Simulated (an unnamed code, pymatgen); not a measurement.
# Powder indexing, worked

Radiation: neutrons of λ = 1.5402 Å. One phase. Its formula is NaHfAl3.

Calculated pattern (pymatgen): kinematic powder neutron diffraction, constant wavelength, bound coherent scattering lengths of natural elements, Lorentz factor 1/(sin² θ cos θ), nuclear scattering alone, isotropic B of 0.59 Å² (Hf), 0.86 Å² (Al) and 0.91 Å² (Na). Listed are lines of intensity 2 or more between 0° and 70°.

```csv
2θ (°),I
11.625,59.9
23.226,15.6
23.373,5.5
28.607,32.5
31.987,13.4
34.141,65.5
35.376,30.1
39.994,100.0
45.866,49.9
47.482,15.2
47.717,8.8
47.796,9.8
48.429,22.7
52.027,6.7
52.100,4.7
54.952,18.8
59.222,45.2
59.424,6.5
60.847,4.5
66.879,25.0
68.151,8.0
68.338,9.3
68.401,20.6
```

**Task.** Index the lines, give the cell and say what the absences tell of the space group.

The lines index on tetragonal axes, where 1/d² = (h² + k²)/a² + l²/c². Least squares over the listed lines gives 1/a² = 0.064004 and 1/c² = 0.004324 Å⁻².

```
2θ (°)  1/d² obs     hkl  1/d² calc
11.625   0.01729     002    0.01730
23.226   0.06833     101    0.06833
23.373   0.06918     004    0.06918
28.607   0.10292     103    0.10292
31.987   0.12801     110    0.12801
34.141   0.14530     112    0.14530
35.376   0.15566     006    0.15566
39.994   0.19719     114    0.19719
45.866   0.25601     200    0.25602
47.482   0.27331     202    0.27331
47.717   0.27587     107    0.27587
47.796   0.27673     008    0.27672
48.429   0.28366     116    0.28367
52.027   0.32435     211    0.32434
52.100   0.32519     204    0.32520
54.952   0.35894     213    0.35893
59.222   0.41167     206    0.41167
59.424   0.41423     109    0.41423
60.847   0.43239  0 0 10    0.43238
66.879   0.51203     220    0.51203
68.151   0.52933     222    0.52933
68.338   0.53188     217    0.53189
68.401   0.53274     208    0.53274
```

Cell: a = 3.9527 Å, c = 15.2078 Å; volume 237.6 Å³.

All indices obey h+k+l=2n, so the lattice is body-centred (I). The space group sets no further condition on zones or rows. Absences alone leave I4, I-4, I4/m, I422, I4mm, I-4m2, I-42m and I4/mmm; intensities must choose among them.

In the model, 2 formula units of NaHfAl3 fill the cell, 23.8 Å³ a site, density 3.95 g/cm³.

The pattern was computed from this structure, NaHfAl₃, I4mm (no. 107):

```
site  atom    x    y       z
  2a    Hf  1/2  1/2  0.4098
  4b    Al    0  1/2  0.2717
  2a    Al    0    0  0.4042
  2a    Na  1/2  1/2  0.1003
```

A made-up structure: cell and coordinates come from a PBE relaxation of a made-up starting structure.

Run times and hardware (NaHfAl3), all on 4 threads of Arm Neoverse V1, shared host:

| program | run | level | atoms | k-mesh | cutoff | wall time |
| --- | --- | --- | --- | --- | --- | --- |
| pymatgen | neutron powder pattern | – | – | – | – | 1.4 s |
| unnamed code | cell relaxation | PBE | 5 | 9×9×9 | 420 eV | 1.8 min |

[Logs are printed without paths, hosts, clocks, repeated set-up lines and the standing remarks that a program may print on its own settings, such as how far it seeks lower states.]

[A formula made up here can match a known compound.]
